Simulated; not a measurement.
## NaBr (001) on BaMoO3(001): work function and capacitance

How does NaBr (001) on BaMoO3(001) act as a gate dielectric or work-function layer?

Calculated with an electronic-structure code; plane-wave DFT, PBE-D3(BJ), built-in PAW.

Most raw output is cut from this account.

### Step 1. Starting point

The cell holds 15 atoms: 3 Ba, 9 O and 3 Mo. Its edges and angles: a = 4.221 Å, b = 4.221 Å, c = 27.751 Å, α = 90.0°, β = 90.0°, γ = 90.0°. Vacuum lies along c.

### Step 2. The bare metal

The metal alone, strained to the film's lattice, gives the work function from which the change is counted. The dipole correction removes the false field that a one-sided slab makes across the periodic vacuum, so each face gets a flat vacuum level of its own.

Contents of input.yaml:

```yaml
crystal:
  lattice:
    - [4.22142748, 0.0, 0.0]
    - [0.0, 4.22142748, 0.0]
    - [0.0, 0.0, 27.7512210047]
  atoms:
    - { symbol: Ba, position: [0.0, 0.0, 0.3243100546] }
    - { symbol: O, position: [0.5, 0.5, 0.3243100546] }
    - { symbol: Mo, position: [0.5, 0.5, 0.3945860328] }
    - { symbol: O, position: [0.0, 0.5, 0.3945860328] }
    - { symbol: O, position: [0.5, 0.0, 0.3945860328] }
    - { symbol: Ba, position: [0.0, 0.0, 0.4648620109] }
    - { symbol: O, position: [0.5, 0.5, 0.4648620109] }
    - { symbol: Mo, position: [0.5, 0.5, 0.5351379891] }
    - { symbol: O, position: [0.0, 0.5, 0.5351379891] }
    - { symbol: O, position: [0.5, 0.0, 0.5351379891] }
    - { symbol: Ba, position: [0.0, 0.0, 0.6054139672] }
    - { symbol: O, position: [0.5, 0.5, 0.6054139672] }
    - { symbol: Mo, position: [0.5, 0.5, 0.6756899454] }
    - { symbol: O, position: [0.0, 0.5, 0.6756899454] }
    - { symbol: O, position: [0.5, 0.0, 0.6756899454] }
kpoints:
  mp_grid: { grid: [8, 8, 1] }
hamiltonian:
  xc: pbe
  dispersion: d3bj
scf:
  occupations: { method: fermi_dirac, width: 0.1 }
  convergence: { dr2_threshold: 1.0e-09 }
efield:
  axis: 3
  dipole_correction: true
  ramp_position: 0.97
  ramp_width: 0.06
relax:
  f_tol: 0.01
  max_steps: 90
  constraints: [{ sites: [0, 1, 2, 3, 4, 5, 6] }]
output:
  write_potential: true
  write_density: true
  volumetric_format: npy
```

Run with:

```sh
> dft run input.yaml --threads 4 --pin off --max-ram 12288MiB --backend cpu --events-out ev --progress --plain --runs-dir out
```

The job ended after 89 s (4 threads of Arm Neoverse V1, shared host; peak memory 1.3 GiB; 5.8 min of CPU time).

This run has no spin polarisation, although Mo can carry a moment.

Step by step:

```
step  energy less that of the first step (eV)  largest force component (eV/Å)
   1                                   0.0000                          1.8432
   2                                  -0.0851                          0.5972
   3                                  -0.1105                          0.0698
   4                                  -0.1107                          0.0240
   5                                  -0.1107                          0.0009
```

The run keeps the 8 symmetry operations that it works with, so distortions that break them were not tested.

The atoms that moved most (Å):

```
atom     dx     dy      dz  length
Ba11  0.000  0.000   0.143   0.143
Mo13  0.000  0.000  -0.051   0.051
 O15  0.000  0.000   0.014   0.014
 O14  0.000  0.000   0.014   0.014
 O12  0.000  0.000   0.011   0.011
```

Numbers from this step:

```
energy at zero smearing        : -37836.8527 eV
work function, upper face      : 3.565 eV
work function, lower face      : 1.749 eV
dipole along the normal        : -0.1788 e·Å
step between the vacuum levels : 1.815 eV
```

Running mean over 3.9 and then 2.985 Å of the planar mean; the ramp of the sawtooth is left out. The electron's electrostatic potential energy less the Fermi level by z:

z (Å), electron's electrostatic potential energy less the Fermi level (eV) and a bar from the least value:
```
        4       1.64 #########################
        5       1.43 ########################
        6       0.56 ######################
        7      -1.04 ##################
        8      -3.34 ############
        9      -5.68 ######
       10      -7.28 ##
       11      -7.99 
       12      -7.97 
       13      -7.85 
       14      -7.69 #
       15      -7.63 #
       16      -7.65 #
       17      -7.49 #
       18      -6.34 ####
       19      -4.28 ##########
       20      -1.28 #################
       21       1.31 ########################
       22       3.02 #############################
       23       3.54 ##############################
       24       3.56 ##############################
```

The relaxation took 5 steps and lowered the energy by 0.11 eV; the largest force on the free atoms ends at 9.0e-4 eV/Å.

The work function of the upper face is 3.56 eV.

### Step 3. Film on the metal, relaxed, 17 atoms, units 1

System of this step: 1 unit of NaBr (001) on BaMoO3(001). The cell holds 17 atoms: 3 Ba, 9 O, 3 Mo, 1 Na and 1 Br. Cell: a = 4.221 Å, b = 4.221 Å, c = 30.628 Å, α = 90.0°, β = 90.0°, γ = 90.0°. Regions: metal, 15 atoms (3 Ba, 9 O and 3 Mo); film, 2 atoms (1 Na and 1 Br). Vacuum lies along c.

The structure is relaxed first, because levels and dipoles at a surface follow the positions of the outer atoms.

input.yaml, the sections that differ from step 2:

```yaml
crystal:
  lattice:
    - [4.22142748, 0.0, 0.0]
    - [0.0, 4.22142748, 0.0]
    - [0.0, 0.0, 30.6282210047]
  atoms:
    - { symbol: Ba, position: [0.0, 0.0, 0.2938466455] }
    - { symbol: O, position: [0.5, 0.5, 0.2938466455] }
    - { symbol: Mo, position: [0.5, 0.5, 0.3575213918] }
    - { symbol: O, position: [0.0, 0.5, 0.3575213918] }
    - { symbol: O, position: [0.5, 0.0, 0.3575213918] }
    - { symbol: Ba, position: [0.0, 0.0, 0.421196138] }
    - { symbol: O, position: [0.5, 0.5, 0.421196138] }
    - { symbol: Mo, position: [0.5, 0.5, 0.4848708843] }
    - { symbol: O, position: [0.0, 0.5, 0.4848708843] }
    - { symbol: O, position: [0.5, 0.0, 0.4848708843] }
    - { symbol: Ba, position: [0.0, 0.0, 0.5485456306] }
    - { symbol: O, position: [0.5, 0.5, 0.5485456306] }
    - { symbol: Mo, position: [0.5, 0.5, 0.6122203768] }
    - { symbol: O, position: [0.0, 0.5, 0.6122203768] }
    - { symbol: O, position: [0.5, 0.0, 0.6122203768] }
    - { symbol: Na, position: [0.0, 0.0, 0.7061533545] }
    - { symbol: Br, position: [0.5, 0.5, 0.7061533545] }
# kpoints, hamiltonian, scf, efield, relax, output: as in step 2
```

Wall time 4.1 min (4 threads); peak memory 1.6 GiB.

Step by step:

```
step  energy less that of the first step (eV)  largest force component (eV/Å)
   1                                   0.0000                          0.6797
   2                                  -0.1610                          0.5527
   3                                  -0.2849                          0.4970
   4                                  -0.3913                          0.4535
   5                                  -0.4686                          0.3065
   6                                  -0.5189                          0.1791
   7                                  -0.5374                          0.0898
   8                                  -0.5379                          0.0692
   9                                  -0.5380                          0.0107
  10                                  -0.5380                          0.0024
```

Forces are held to the 8 operations that the run works with; a distortion that breaks them can't arise in this run.

The atoms that moved most (Å):

```
atom     dx     dy      dz  length
Na16  0.000  0.000  -1.139   1.139
Br17  0.000  0.000  -0.212   0.212
Ba11  0.000  0.000   0.071   0.071
 O15  0.000  0.000   0.024   0.024
 O14  0.000  0.000   0.024   0.024
 O12  0.000  0.000   0.013   0.013
 Mo8  0.000  0.000   0.010   0.010
Mo13  0.000  0.000   0.010   0.010
```

The relaxed structure:

```cif
data_structure
_symmetry_space_group_name_H-M 'P 1'
_symmetry_Int_Tables_number 1
_cell_length_a 4.2214
_cell_length_b 4.2214
_cell_length_c 30.6282
_cell_angle_alpha 90.000
_cell_angle_beta 90.000
_cell_angle_gamma 90.000
_cell_volume 545.81
loop_
_atom_site_label
_atom_site_type_symbol
_atom_site_fract_x
_atom_site_fract_y
_atom_site_fract_z
_atom_site_occupancy
Ba1 Ba 0.00000 0.00000 0.29385 1
O2 O 0.50000 0.50000 0.29385 1
Mo3 Mo 0.50000 0.50000 0.35752 1
O4 O 0.00000 0.50000 0.35752 1
O5 O 0.50000 0.00000 0.35752 1
Ba6 Ba 0.00000 0.00000 0.42120 1
O7 O 0.50000 0.50000 0.42120 1
Mo8 Mo 0.50000 0.50000 0.48521 1
O9 O 0.00000 0.50000 0.48489 1
O10 O 0.50000 0.00000 0.48489 1
Ba11 Ba 0.00000 0.00000 0.55088 1
O12 O 0.50000 0.50000 0.54897 1
Mo13 Mo 0.50000 0.50000 0.61256 1
O14 O 0.00000 0.50000 0.61301 1
O15 O 0.50000 0.00000 0.61301 1
Na16 Na 0.00000 0.00000 0.66895 1
Br17 Br 0.50000 0.50000 0.69923 1
```

This step gave:

| Property | Result |
| --- | --- |
| energy at zero smearing | -42110.9723 eV |
| work function, upper face | 4.355 eV |
| work function, lower face | 1.747 eV |
| dipole along the normal | -0.2568 e·Å |
| step between the vacuum levels | 2.608 eV |

Running mean over 3.9 and then 2.985 Å of the planar mean; the ramp of the sawtooth is left out. Electron's electrostatic potential energy less the Fermi level against z:

```
z (Å)  electron's electrostatic potential energy less the Fermi level (eV)
    4                                                                 1.64
    5                                                                 1.42
    6                                                                0.554
    7                                                                -1.04
    8                                                                -3.34
    9                                                                -5.68
   10                                                                -7.28
   11                                                                -7.99
   12                                                                -7.96
   13                                                                -7.87
   14                                                                -7.77
   15                                                                -7.73
   16                                                                -7.71
   17                                                                -7.62
   18                                                                -7.13
   19                                                                -6.55
   20                                                                -5.01
   21                                                                -3.07
   22                                                               -0.548
   23                                                                 1.66
   24                                                                 3.27
   25                                                                 4.18
   26                                                                 4.35
   27                                                                 4.35
```

The relaxation took 10 steps and lowered the energy by 0.54 eV; the largest force on the free atoms ends at 0.0024 eV/Å.

The work function is now 4.36 eV, +0.79 eV from the bare metal.

### Step 4. Single point, 17 atoms, units 1, field 0.1 V/Å

A sawtooth potential applies the field, turning back in the middle of the vacuum. With the dipole correction the typed value is the field outside the slab. The induced dipole is small, so the SCF threshold is tight.

Contents of input.yaml:

```yaml
crystal:
  lattice:
    - [4.22142748, 0.0, 0.0]
    - [0.0, 4.22142748, 0.0]
    - [0.0, 0.0, 30.6282210047]
  atoms:
    - { symbol: Ba, position: [0.0, 0.0, 0.2938466455] }
    - { symbol: O, position: [0.5, 0.5, 0.2938466455] }
    - { symbol: Mo, position: [0.5, 0.5, 0.3575213918] }
    - { symbol: O, position: [0.0, 0.5, 0.3575213918] }
    - { symbol: O, position: [0.5, 0.0, 0.3575213918] }
    - { symbol: Ba, position: [0.0, 0.0, 0.421196138] }
    - { symbol: O, position: [0.5, 0.5, 0.421196138] }
    - { symbol: Mo, position: [0.5, 0.5, 0.4852102651] }
    - { symbol: O, position: [0.0, 0.5, 0.4848935489] }
    - { symbol: O, position: [0.5, 0.0, 0.4848935489] }
    - { symbol: Ba, position: [0.0, 0.0, 0.550875259] }
    - { symbol: O, position: [0.5, 0.5, 0.5489722405] }
    - { symbol: Mo, position: [0.5, 0.5, 0.6125575137] }
    - { symbol: O, position: [0.0, 0.5, 0.613014705] }
    - { symbol: O, position: [0.5, 0.0, 0.613014705] }
    - { symbol: Na, position: [0.0, 0.0, 0.6689539586] }
    - { symbol: Br, position: [0.5, 0.5, 0.6992286824] }
kpoints:
  mp_grid: { grid: [8, 8, 1] }
hamiltonian:
  xc: pbe
  dispersion: d3bj
scf:
  occupations: { method: fermi_dirac, width: 0.1 }
  convergence: { dr2_threshold: 1.0e-10 }
efield:
  axis: 3
  dipole_correction: true
  ramp_position: 0.97
  ramp_width: 0.06
  amplitude: 0.1
output:
  write_potential: true
  write_density: true
  volumetric_format: npy
```

It took 97 s on 4 threads; peak memory 1.8 GiB; 6.4 min of CPU time.

Numbers from this step:

| Quantity | Value |
| --- | --- |
| energy at zero smearing | -42110.9544 eV |
| dipole along the normal | -0.07887 e·Å |

The dipole is -0.0789 e·Å.

### Step 5. Atoms held, 17 atoms, units 1, field -0.1 V/Å

Changes to input.yaml since step 4:

```diff
@@ -36,3 +36,3 @@
   ramp_width: 0.06
-  amplitude: 0.1
+  amplitude: -0.1
 output:
```

The job ended after 87 s (4 threads; peak memory 1.8 GiB).

Numbers from this step:

```
energy at zero smearing : -42111.0076 eV
dipole along the normal : -0.4328 e·Å
```

The dipole is -0.433 e·Å.

(Part 1 of 3 ends here.)

[Logs are printed without paths, hosts, clocks, repeated set-up lines and the standing remarks that a program may print on its own settings, such as how far it seeks lower states.]

[Hosts, paths, dates, database ids (printed as entryN), source tags and the programs' standing remarks are cut or masked in the printed files.]

[Maps of the electrostatic potential energy from the program leave out the sawtooth potential of an applied field or a dipole correction, so their vacuum need not be flat; planar profiles and work functions include it.]
